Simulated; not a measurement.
# F-CC-F chair bilayer (AA) in a perpendicular field, part 4 of 4

Wanted: the out-of-plane response of the F-CC-F chair bilayer (AA). A positive field points along +c.

Plane-wave DFT, PBE-D4, built-in PAW (the session's first sound run).

So far, equivalent conductor thickness p/(ε₀AE) (Å): step 9 (response, atoms held, PBE D4) 6.89; step 12 (ions relaxed, PBE D4) 7.23; step 15 (LDA) 6.91.

## (16) Same geometry, cutoff 420 eV, functional PBE

This step: plane-wave DFT, PBE, built-in PAW.

The geometry is kept and the functional is PBE; other changes against the main runs: SCF threshold 1.0e-10 → 1.0e-09 eV, k-mesh 24×24×1 → 12×12×1 and no dispersion term, which doesn't act on the electrons.

Contents of input.yaml:

```yaml
crystal:
  lattice:
    - [2.5968363437, 0.0, 0.0]
    - [-1.2984181718, 2.2489262431, 0.0]
    - [0.0, 0.0, 27.15775376]
  atoms:
    - { symbol: F, position: [0.6666666667, 0.3333333333, 0.3313970691] }
    - { symbol: C, position: [0.6666666667, 0.3333333333, 0.3818934505] }
    - { symbol: C, position: [0.3333333333, 0.6666666667, 0.400012697] }
    - { symbol: F, position: [0.3333333333, 0.6666666667, 0.4504995005] }
    - { symbol: F, position: [0.6666666667, 0.3333333333, 0.5495004995] }
    - { symbol: C, position: [0.6666666667, 0.3333333333, 0.599987303] }
    - { symbol: C, position: [0.3333333333, 0.6666666667, 0.6181065495] }
    - { symbol: F, position: [0.3333333333, 0.6666666667, 0.6686029309] }
kpoints:
  mp_grid: { grid: [12, 12, 1] }
hamiltonian:
  xc: pbe
scf:
  occupations: { method: fermi_dirac, width: 0.02585 }
  convergence: { dr2_threshold: 1.0e-09 }
efield:
  axis: 3
  dipole_correction: true
  ramp_position: 0.97
  ramp_width: 0.06
  amplitude: 0.1
output:
  write_potential: true
  write_density: true
  volumetric_format: npy
```

Launch:

```
$ dft run input.yaml --threads 4 --pin off --max-ram 6144MiB --backend cpu --events-out ev --progress --plain --runs-dir out
```

Numbers of over 12 decimals in the logs are rounded to 6 here.

Log:

```text
[...]
Crystal: 8 atoms, lattice volume = 158.604 Å³
Basis set: ecut = 420 eV, 3181 PW (Γ)
Bands: 30, of which v1, the nominal top of the filled ones, is band 22 counted from 1 (21 counted from 0)
Symmetry: 6 space group operations
k-points: 19 of 144 (time reversal used)
[...]
k-point 0: bands = [... 18 lower, -2.4578, -2.4578, -2.2092, -2.2092, 0.7088, 1.0810, 4.6441, 4.9516, ... 4 higher]
  k-point 1: bands = [... 18 lower, -2.9205, -2.6719, -2.6238, -2.3751, 1.0784, 1.4515, 4.8270, 5.0468, ... 4 higher]
  k-point 2: bands = [... 18 lower, -3.8952, -3.6462, -2.9888, -2.7399, 1.7772, 2.1221, 5.0994, 5.3997, ... 4 higher]
  k-point 18: bands = [... 18 lower, -5.9022, -5.8495, -5.4685, -5.2098, 6.4797, 6.5065, 6.7335, 6.7628, ... 4 higher]
[key lines of the parts left out:]
SCF converged after 11 iterations
Free energy (F): -4232.623423 eV
Fermi energy:    -0.741174 eV
Dipole field:    D = 0.025376 V/Å  (p = 0.022242 e·Å, saw-weighted, corrected)
```

It took 1.4 s on 4 threads of AMD EPYC 9R45, shared host; peak memory 0.52 GiB; 4.9 s of CPU time.

The dipole is 0.0222 e·Å.

## (17) Same geometry, cutoff 420 eV, functional PBE (run 2)

The same run in the opposite field.

input.yaml, as its differences from that of step 16:

```diff
@@ -26,3 +26,3 @@
   ramp_width: 0.06
-  amplitude: 0.1
+  amplitude: -0.1
 output:
```

Log:

```text
[...]
Crystal: 8 atoms, lattice volume = 158.604 Å³
Basis set: ecut = 420 eV, 3181 PW (Γ)
Bands: 30, of which v1, the nominal top of the filled ones, is band 22 counted from 1 (21 counted from 0)
Symmetry: 6 space group operations
k-points: 19 of 144 (time reversal used)
[...]
k-point 0: bands = [... 18 lower, -2.4578, -2.4578, -2.2092, -2.2092, 0.7088, 1.0810, 4.6441, 4.9516, ... 4 higher]
  k-point 1: bands = [... 18 lower, -2.9205, -2.6719, -2.6238, -2.3751, 1.0784, 1.4515, 4.8270, 5.0468, ... 4 higher]
  k-point 2: bands = [... 18 lower, -3.8952, -3.6462, -2.9888, -2.7399, 1.7772, 2.1221, 5.0994, 5.3997, ... 4 higher]
  k-point 18: bands = [... 18 lower, -5.9022, -5.8495, -5.4685, -5.2098, 6.4797, 6.5065, 6.7335, 6.7628, ... 4 higher]
[key lines of the parts left out:]
SCF converged after 11 iterations
Free energy (F): -4232.623423 eV
Fermi energy:    -0.741174 eV
Dipole field:    D = -0.025375 V/Å  (p = -0.022242 e·Å, saw-weighted, corrected)
```

It took 1.2 s on 4 threads; peak memory 0.52 GiB.

The dipole is -0.0222 e·Å.

## (18) Response at this level

This step: plane-wave DFT, PBE, built-in PAW; response to a field along the normal, atoms held.

The induced dipole is that of a conductor 6.89 Å thick.

## (19) Same geometry, cutoff 500 eV, functional r2SCAN

This step: plane-wave DFT, r2SCAN, built-in PAW.

The geometry is kept and the functional is r2SCAN; other changes against the main runs: SCF threshold 1.0e-10 → 1.0e-09 eV, cutoff 420 → 500, k-mesh 24×24×1 → 12×12×1 and no dispersion term, which doesn't act on the electrons.

input.yaml, as its differences from that of step 17:

```diff
@@ -17,3 +17,3 @@
 hamiltonian:
-  xc: pbe
+  xc: r2scan
 scf:
@@ -26,3 +26,3 @@
   ramp_width: 0.06
-  amplitude: -0.1
+  amplitude: 0.1
 output:
```

Log:

```text
[...]
Crystal: 8 atoms, lattice volume = 158.604 Å³
Basis set: ecut = 500 eV, 4047 PW (Γ), exchange–correlation on 80×80×800 points (64 copies of the dense FFT grid, shifted against one another)
Bands: 30, of which v1, the nominal top of the filled ones, is band 22 counted from 1 (21 counted from 0)
Symmetry: 6 space group operations
k-points: 19 of 144 (time reversal used)
[...]
k-point 0: bands = [... 18 lower, -2.7939, -2.7939, -2.5413, -2.5413, 0.8271, 1.2016, 4.9110, 5.1461, ... 4 higher]
  k-point 1: bands = [... 18 lower, -3.3086, -3.0561, -2.9799, -2.7273, 1.2139, 1.5909, 5.0991, 5.2430, ... 4 higher]
  k-point 2: bands = [... 18 lower, -4.3741, -4.1212, -3.3886, -3.1358, 1.9314, 2.2810, 5.3403, 5.6316, ... 4 higher]
  k-point 18: bands = [... 18 lower, -6.5130, -6.4621, -6.0450, -5.7832, 6.8874, 6.9073, 7.1387, 7.1749, ... 4 higher]
[key lines of the parts left out:]
SCF converged after 12 iterations
Free energy (F): -4241.423429 eV
Fermi energy:    -0.848138 eV
Dipole field:    D = 0.025057 V/Å  (p = 0.021962 e·Å, saw-weighted, corrected)
```

The job ended after 3.2 s (4 threads; peak memory 0.84 GiB).

The dipole is 0.0220 e·Å.

## (20) Same geometry, cutoff 500 eV, functional r2SCAN (run 2)

The same run in the opposite field.

input.yaml, as its differences from that of step 19:

```diff
@@ -26,3 +26,3 @@
   ramp_width: 0.06
-  amplitude: 0.1
+  amplitude: -0.1
 output:
```

Log:

```text
[...]
Crystal: 8 atoms, lattice volume = 158.604 Å³
Basis set: ecut = 500 eV, 4047 PW (Γ), exchange–correlation on 80×80×800 points (64 copies of the dense FFT grid, shifted against one another)
Bands: 30, of which v1, the nominal top of the filled ones, is band 22 counted from 1 (21 counted from 0)
Symmetry: 6 space group operations
k-points: 19 of 144 (time reversal used)
[...]
k-point 0: bands = [... 18 lower, -2.7939, -2.7939, -2.5413, -2.5413, 0.8271, 1.2016, 4.9110, 5.1461, ... 4 higher]
  k-point 1: bands = [... 18 lower, -3.3086, -3.0561, -2.9799, -2.7273, 1.2139, 1.5909, 5.0991, 5.2430, ... 4 higher]
  k-point 2: bands = [... 18 lower, -4.3741, -4.1212, -3.3886, -3.1358, 1.9314, 2.2810, 5.3403, 5.6316, ... 4 higher]
  k-point 18: bands = [... 18 lower, -6.5130, -6.4621, -6.0450, -5.7832, 6.8874, 6.9073, 7.1387, 7.1749, ... 4 higher]
[key lines of the parts left out:]
SCF converged after 12 iterations
Free energy (F): -4241.423429 eV
Fermi energy:    -0.848138 eV
Dipole field:    D = -0.025057 V/Å  (p = -0.021962 e·Å, saw-weighted, corrected)
```

Wall time 3.2 s (4 threads); peak memory 0.84 GiB; 12 s of CPU time.

The dipole is -0.0220 e·Å.

## (21) Response at this level

This step: plane-wave DFT, r2SCAN, built-in PAW; response to a field along the normal, atoms held.

The induced dipole is that of a conductor 6.80 Å thick.

## (22) Same geometry, cutoff 420 eV, functional HSE06

This step: plane-wave DFT, HSE06, built-in PAW.

The geometry is kept and the functional is HSE06; other changes against the main runs: SCF threshold 1.0e-10 → 1.0e-09 eV, k-mesh 24×24×1 → 12×12×1 and no dispersion term, which doesn't act on the electrons.

input.yaml, as its differences from that of step 20:

```diff
@@ -17,3 +17,3 @@
 hamiltonian:
-  xc: r2scan
+  xc: hse06
 scf:
@@ -26,3 +26,3 @@
   ramp_width: 0.06
-  amplitude: -0.1
+  amplitude: 0.1
 output:
```

Log:

```text
[...]
Crystal: 8 atoms, lattice volume = 158.604 Å³
Basis set: ecut = 420 eV, 3181 PW (Γ)
Bands: 30, of which v1, the nominal top of the filled ones, is band 22 counted from 1 (21 counted from 0)
Symmetry: 6 space group operations
k-points: 19 of 144 (time reversal used)
[...]
k-point 1: bands = [... 18 lower, -4.1836, -3.9270, -3.8399, -3.5833, 1.6579, 2.0517, 4.9452, 5.6167, ... 1 higher]
  k-point 2: bands = [... 18 lower, -5.3429, -5.0861, -4.2895, -4.0327, 2.3960, 2.7600, 5.4940, 5.8480, ... 1 higher]
  k-point 18: bands = [... 18 lower, -7.6964, -7.6476, -7.2135, -6.9478, 7.5693, 7.5974, 7.8313, 7.8640, ... 1 higher]
  guard bands above this table: 3 of the run's 30 bands. The solve was not asked for them (output.publish_guard_bands: true or output.eigenvalues: true publishes all)
[key lines of the parts left out:]
Free energy (F): -4231.944796 eV
Fermi energy:    -1.047712 eV
Dipole field:    D = 0.024795 V/Å  (p = 0.021732 e·Å, saw-weighted, corrected)
```

Wall time 27 s (4 threads); peak memory 3.8 GiB.

The dipole is 0.0217 e·Å.

## (23) Same geometry, cutoff 420 eV, functional HSE06 (run 2)

The same run in the opposite field.

input.yaml, as its differences from that of step 22:

```diff
@@ -26,3 +26,3 @@
   ramp_width: 0.06
-  amplitude: 0.1
+  amplitude: -0.1
 output:
```

Log:

```text
[...]
Crystal: 8 atoms, lattice volume = 158.604 Å³
Basis set: ecut = 420 eV, 3181 PW (Γ)
Bands: 30, of which v1, the nominal top of the filled ones, is band 22 counted from 1 (21 counted from 0)
Symmetry: 6 space group operations
k-points: 19 of 144 (time reversal used)
[...]
--- Band table (eV; the first three rows and the last of 19) ---
  k-point 0: bands = [... 18 lower, -3.6393, -3.6393, -3.3828, -3.3828, 1.2695, 1.6607, 4.7424, 5.4918, ... 1 higher]
  k-point 1: bands = [... 18 lower, -4.1835, -3.9271, -3.8398, -3.5833, 1.6579, 2.0517, 4.9452, 5.6168, ... 1 higher]
  k-point 2: bands = [... 18 lower, -5.3429, -5.0861, -4.2894, -4.0328, 2.3961, 2.7600, 5.4940, 5.8480, ... 1 higher]
  k-point 18: bands = [... 18 lower, -7.6964, -7.6476, -7.2135, -6.9478, 7.5693, 7.5974, 7.8313, 7.8640, ... 1 higher]
[...]
[key lines of the parts left out:]
Free energy (F): -4231.944796 eV
Fermi energy:    -1.047705 eV
Dipole field:    D = -0.024796 V/Å  (p = -0.021733 e·Å, saw-weighted, corrected)
```

The job ended after 27 s (4 threads; peak memory 3.8 GiB).

The dipole is -0.0217 e·Å.

## (24) The series together

Times are for 4 threads of AMD EPYC 9R45, shared host. Results by setting:

```
no.  functional     field  dipole along the normal (e·Å)   time  memory (GiB)
  1         lda   0.1 V/Å                        0.02230  1.4 s          0.52
  2         lda  -0.1 V/Å                       -0.02230  1.4 s          0.50
  3         pbe   0.1 V/Å                        0.02224  1.4 s          0.52
  4         pbe  -0.1 V/Å                       -0.02224  1.2 s          0.52
  5      r2scan   0.1 V/Å                        0.02196  3.2 s          0.84
  6      r2scan  -0.1 V/Å                       -0.02196  3.2 s          0.84
  7       hse06   0.1 V/Å                        0.02173   27 s           3.8
  8       hse06  -0.1 V/Å                       -0.02173   27 s           3.8
```

## (25) Response at this level

This step: plane-wave DFT, HSE06, built-in PAW; response to a field along the normal, atoms held.

The induced dipole is that of a conductor 6.73 Å thick.

## (26) What came out

```yaml
gap_without_field: 3.09 eV
ionisation_energy_upper_face: 7.69 eV
electron_affinity_upper_face: 4.60 eV
equivalent_conductor_thickness_atoms_held: 6.89 Å
equivalent_conductor_thickness_atoms_relaxed: 7.23 Å
equivalent_conductor_thickness_lda: 6.91 Å
equivalent_conductor_thickness_pbe: 6.89 Å
equivalent_conductor_thickness_r2scan: 6.80 Å
equivalent_conductor_thickness_hse06: 6.73 Å
```

The induced dipole equals that of a perfect conductor 6.89 Å thick, while the outer atoms lie 9.16 Å apart; an out-of-plane ε follows only once a thickness t is chosen, by 1 − 1/ε = 6.89 Å / t. The gap goes from 3.09 eV to 2.45 eV at 0.3 V/Å. In a field the lowest empty level of a wide-gap layer can be a state in the vacuum, whose place depends on the cell. Letting the atoms follow the field adds 0.34 Å to the equivalent conductor thickness: the ionic part of the response. Across the functionals the thickness runs from 6.73 to 6.91 Å; those runs use a coarser k-mesh, so they are to be compared with each other. With the field reversed the gap is 3.02 eV at -0.05 V/Å. Semilocal functionals give gaps that are too small, and excitons are not included.

[Logs are printed without paths, hosts, clocks, repeated set-up lines and the standing remarks that a program may print on its own settings, such as how far it seeks lower states.]

[Hosts, paths, dates, database ids (printed as entryN), source tags and the programs' standing remarks are cut or masked in the printed files.]

[Maps of the electrostatic potential energy from the program leave out the sawtooth potential of an applied field or a dipole correction, so their vacuum need not be flat; planar profiles and work functions include it.]
